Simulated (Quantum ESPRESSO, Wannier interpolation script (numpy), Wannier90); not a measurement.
# Spin Hall response of 1T TiTe2 monolayer, part 2 of 3

Aim: the intrinsic spin Hall conductivity of 1T TiTe2 monolayer and its change with filling.

Quantum ESPRESSO and Wannier90; PBE, plane waves, spinors with spin–orbit coupling; Wannier interpolation.

So far. Step 3 (Relaxation): Over 9 geometries the lattice constant goes from 3.783 to 3.762 Å and the thickness between the outer atoms from 3.45 to 3.48 Å; the total force ends at 0.014 eV/Å. Step 4 (The state with spin–orbit coupling): The run, held to time reversal, converged; its Fermi energy lies at 1.22 eV on this program's zero.

**8. Wannier90**

Level of this step: PBE plane-wave DFT on spinors with spin-orbit coupling, PseudoDojo norm-conserving fully relativistic potentials; Wannier functions (Wannier90).

The subspace is chosen for smoothness across the zone with the frozen states kept; with no localisation steps the functions are the projections of the trial orbitals on that subspace.

Input file w.win:

```
num_wann = 28
num_bands = 94
exclude_bands = 1-28
dis_win_max = 18.75
dis_froz_max = 4.22
dis_num_iter = 100
dis_conv_tol = 1e-7
dis_mix_ratio = 0.8
num_iter = 0
conv_tol = 1e-6
conv_window = 4
num_print_cycles = 50
guiding_centres = true
spinors = true
spn_formatted = true
write_u_matrices = true
begin projections
f=-0.000000,0.000000,0.500000:s;d
f=0.333333,0.666667,0.605927:s;p
f=0.666667,0.333333,0.394073:s;p
end projections
begin unit_cell_cart
ang
 3.76203254 0.00000000 0.00000000
 -1.88101627 3.25801575 0.00000000
 0.00000000 0.00000000 16.44000000
end unit_cell_cart
begin atoms_frac
Ti -0.00000000 0.00000000 0.50000000
Te 0.33333333 0.66666667 0.60592730
Te 0.66666667 0.33333333 0.39407270
end atoms_frac
mp_grid = 4 4 1
begin kpoints
 0.0000000000 0.0000000000 0.0000000000
 0.0000000000 0.2500000000 0.0000000000
 0.0000000000 0.5000000000 0.0000000000
 ... (the rest of the uniform mesh)
end kpoints
```

Started as:

```
> OMP_NUM_THREADS=1 mpirun -n 4 wannier90.x w > wannier90.out
```

Output:

```text
[excerpt: banners, tables of k-points and intermediate centres left out]
                                    SYSTEM
                                    ------
                              Lattice Vectors (Ang)
                    a_1     3.762033   0.000000   0.000000
                    a_2    -1.881016   3.258016   0.000000
                    a_3     0.000000   0.000000  16.440000
                   Unit Cell Volume:     201.50116  (Ang^3)
                        Reciprocal-Space Vectors (Ang^-1)
                    b_1     1.670157   0.964266  -0.000000
                    b_2     0.000000   1.928531   0.000000
                    b_3     0.000000  -0.000000   0.382189
 *----------------------------------------------------------------------------*
 |   Site       Fractional Coordinate          Cartesian Coordinate (Ang)     |
 +----------------------------------------------------------------------------+
 | ti   1   0.00000   0.00000   0.50000   |    0.00000   0.00000   8.22000    |
 | te   1   0.33333   0.66667   0.60593   |   -0.00000   2.17201   9.96144    |
 | te   2   0.66667   0.33333   0.39407   |    1.88102   1.08601   6.47856    |
 *----------------------------------------------------------------------------*
                                ------------
                                K-POINT GRID
                                ------------
             Grid size =  4 x  4 x  1      Total points =   16
 *---------------------------------- MAIN ------------------------------------*
 |  Number of Wannier Functions               :                28             |
 |  Number of Objective Wannier Functions     :                28             |
[... cut ...]
 | Iter  Delta Spread     RMS Gradient      Spread (Ang^2)      |<-- CONV
 +--------------------------------------------------------------------+<-- CONV
 Initial State
      0     0.518E+02     0.0000000000       51.8207100085  <-- CONV
 Final State
  WF centre and spread    1  ( -0.000001,  0.000000,  8.220001 )     2.72370072
  WF centre and spread    2  (  0.000001,  0.000000,  8.220002 )     2.72370072
  WF centre and spread    3  (  0.000000, -0.000000,  8.220000 )     1.23360888
  WF centre and spread    4  ( -0.000000, -0.000000,  8.220000 )     1.23360888
  WF centre and spread    5  ( -0.000000,  0.000000,  8.220000 )     1.15640716
  WF centre and spread    6  (  0.000000,  0.000000,  8.220000 )     1.15640716
  WF centre and spread    7  ( -0.000000,  0.000000,  8.220000 )     1.15640574
  WF centre and spread    8  (  0.000000,  0.000000,  8.220000 )     1.15640574
  WF centre and spread    9  (  0.000000, -0.000000,  8.220000 )     1.17927087
  WF centre and spread   10  ( -0.000000,  0.000000,  8.220000 )     1.17927087
  WF centre and spread   11  ( -0.000000, -0.000000,  8.220000 )     1.17927060
  WF centre and spread   12  (  0.000000, -0.000000,  8.220000 )     1.17927060
  WF centre and spread   13  ( -0.000017,  2.172021,  9.941746 )     1.48676542
  WF centre and spread   14  ( -0.000017,  2.172021,  9.941746 )     1.48676529
  WF centre and spread   15  ( -0.000000,  2.172011,  9.982168 )     2.57510569
  WF centre and spread   16  ( -0.000000,  2.172011,  9.982168 )     2.57510542
  WF centre and spread   17  (  0.000018,  2.168082,  9.938180 )     2.28945594
  WF centre and spread   18  (  0.000018,  2.168082,  9.938181 )     2.28945568
  WF centre and spread   19  ( -0.000000,  2.176079,  9.938177 )     2.28951768
  WF centre and spread   20  ( -0.000000,  2.176079,  9.938177 )     2.28951738
  WF centre and spread   21  (  1.881034,  1.085995,  6.498254 )     1.48676563
  WF centre and spread   22  (  1.881034,  1.085995,  6.498254 )     1.48676576
  WF centre and spread   23  (  1.881017,  1.086005,  6.457832 )     2.57510612
  WF centre and spread   24  (  1.881017,  1.086005,  6.457832 )     2.57510639
  WF centre and spread   25  (  1.880998,  1.089934,  6.501820 )     2.28945632
  WF centre and spread   26  (  1.880998,  1.089933,  6.501820 )     2.28945658
  WF centre and spread   27  (  1.881017,  1.081937,  6.501823 )     2.28951823
  WF centre and spread   28  (  1.881017,  1.081937,  6.501824 )     2.28951854
  Sum of centres and spreads ( 15.048130, 26.064127,230.160005 )    51.82071001
         Spreads (Ang^2)       Omega I      =    38.491316620
        ================       Omega D      =     0.094050435
                               Omega OD     =    13.235342953
    Final Spread (Ang^2)       Omega Total  =    51.820710008
 Writing checkpoint file w.chk... done
 *---------------------------------------------------------------------------*
 |                               PLOTTING                                    |
 *---------------------------------------------------------------------------*
 All done: wannier90 exiting
```

This step gave:

| Property | Result |
| --- | --- |
| gauge-invariant spread | 38.49 Å² |
| diagonal spread | 0.09405 Å² |
| off-diagonal spread | 13.24 Å² |
| total spread | 51.82 Å² |

**9. Check of the interpolation**

Before any sum the model is held against the path.

Input file w.win:

```
(the same file with)
geninterp = true
```

Started as:

```
> OMP_NUM_THREADS=1 postw90.x w > geninterp.out
```

Output:

```text
[excerpt: banners, tables of k-points and intermediate centres left out]
                                    SYSTEM
                                    ------
                              Lattice Vectors (Ang)
                    a_1     3.762033   0.000000   0.000000
                    a_2    -1.881016   3.258016   0.000000
                    a_3     0.000000   0.000000  16.440000
                   Unit Cell Volume:     201.50116  (Ang^3)
                        Reciprocal-Space Vectors (Ang^-1)
                    b_1     1.670157   0.964266  -0.000000
                    b_2     0.000000   1.928531   0.000000
                    b_3     0.000000  -0.000000   0.382189
 *----------------------------------------------------------------------------*
 |   Site       Fractional Coordinate          Cartesian Coordinate (Ang)     |
 +----------------------------------------------------------------------------+
 | ti   1   0.00000   0.00000   0.50000   |    0.00000   0.00000   8.22000    |
 | te   1   0.33333   0.66667   0.60593   |   -0.00000   2.17201   9.96144    |
 | te   2   0.66667   0.33333   0.39407   |    1.88102   1.08601   6.47856    |
 *----------------------------------------------------------------------------*
 *-------------------------------- POSTW90 -----------------------------------*
 |  Number of Wannier Functions               :                28             |
 |  Number of electrons per state             :                 1             |
 |  Scissor shift applied to conduction bands :             0.000             |
 |  Number of valence bands                   :       not defined             |
 |  Fermi energy (eV)                         :             0.000             |
 |  Output verbosity (1=low, 5=high)          :                 1             |
[... cut ...]
 *----------------------------------------------------------------------------*
 *----------------------------------------------------------------------------*
 *------------------------Generic Band Interpolation--------------------------*
 |  Compute Properties at given k-points      :                 T             |
 |  Calculate band gradients                  :                 F             |
 |  Write data into a single file             :                 T             |
 *----------------------------------------------------------------------------*
 *---------------------------------- K-MESH ----------------------------------*
 +----------------------------------------------------------------------------+
 |                    Distance to Nearest-Neighbour Shells                    |
 |                    ------------------------------------                    |
 |          Shell             Distance (Ang^-1)          Multiplicity         |
 |          -----             -----------------          ------------         |
 +----------------------------------------------------------------------------+
 | The b-vectors are chosen automatically                                     |
 | The following shells are used:                       1,  2                 |
 +----------------------------------------------------------------------------+
 |                        Shell   # Nearest-Neighbours                        |
 |                        -----   --------------------                        |
 |                          1               2                                 |
 |                          2               6                                 |
 +----------------------------------------------------------------------------+
 | Completeness relation is fully satisfied [Eq. (B1), PRB 56, 12847 (1997)]  |
 +----------------------------------------------------------------------------+
 |                  b_k Vectors (Ang^-1) and Weights (Ang^2)                  |
 |                  ----------------------------------------                  |
 |            No.         b_k(x)      b_k(y)      b_k(z)        w_b           |
 |            ---        --------------------------------     --------        |
 +----------------------------------------------------------------------------+
 |                           b_k Directions (Ang^-1)                          |
 |                           -----------------------                          |
 |            No.           x           y           z                         |
 |            ---        --------------------------------                     |
 +----------------------------------------------------------------------------+
 Reading restart information from file w.chk :
 written on   at 23:42:56 ... done
 *---------------------------------------------------------------------------*
 |                      Generic Band Interpolation routines                  |
 *---------------------------------------------------------------------------*
 |                                All done.                                  |
 *---------------------------------------------------------------------------*
 *===========================================================================*
 *===========================================================================*
 All done: postw90 exiting
```

Wannier model against the run's bands. The electronic bands at the labelled points (eV, zero at the Fermi level; # counts the bands kept):

| point | #9 | #10 | #11 | #12 | #13 | #14 | #15 | #16 |
| --- | --- | --- | --- | --- | --- | --- | --- | --- |
| Γ | 0.45 | 0.45 | 0.46 | 0.46 | 0.55 | 0.55 | 0.83 | 0.83 |
| halfway | -1.01 | -1.01 | -0.37 | -0.37 | 0.21 | 0.21 | 1.32 | 1.32 |
| M | -1.67 | -1.67 | -0.57 | -0.57 | -0.08 | -0.08 | 1.22 | 1.22 |
| halfway | -1.91 | -1.91 | -1.61 | -1.61 | 0.63 | 0.63 | 1.26 | 1.26 |
| K | -1.86 | -1.86 | -1.82 | -1.82 | 1.10 | 1.10 | 1.18 | 1.18 |
| halfway | -1.41 | -1.41 | -0.74 | -0.74 | 0.59 | 0.59 | 1.12 | 1.12 |
| Γ | 0.45 | 0.45 | 0.46 | 0.46 | 0.55 | 0.55 | 0.83 | 0.83 |

The same for DFT:

| point | #9 | #10 | #11 | #12 | #13 | #14 | #15 | #16 |
| --- | --- | --- | --- | --- | --- | --- | --- | --- |
| Γ | 0.45 | 0.45 | 0.46 | 0.46 | 0.55 | 0.55 | 0.83 | 0.83 |
| M | -1.67 | -1.67 | -0.57 | -0.57 | -0.08 | -0.08 | 1.22 | 1.22 |
| K | -1.88 | -1.88 | -1.83 | -1.83 | 1.08 | 1.08 | 1.20 | 1.20 |
| Γ | 0.45 | 0.45 | 0.46 | 0.46 | 0.55 | 0.55 | 0.83 | 0.83 |

Read from the output:

| Item | Value |
| --- | --- |
| miss along the path near the Fermi energy, r.m.s. | 0.022 eV |
| miss along the path near the Fermi energy, largest | 0.0861 eV |

(Continued in part 3 of 3.)

[Logs and program files are shortened in this print: banners, set-up blocks, solver, clock and traceback lines can be left out without a mark of their own.]

[Logs are printed without paths, hosts, clocks, repeated set-up lines and the standing remarks that a program may print on its own settings, such as how far it seeks lower states.]

[Hosts, paths, dates, database ids (printed as entryN), source tags and the programs' standing remarks are cut or masked in the printed files.]

[Where a cell is said to come from a database of computed structures, the database is the Materials Project.]

[Lattice constants of own cells that a recipe calls measured were typed without a cited source.]

[This study's Quantum ESPRESSO runs used version 7.5.]
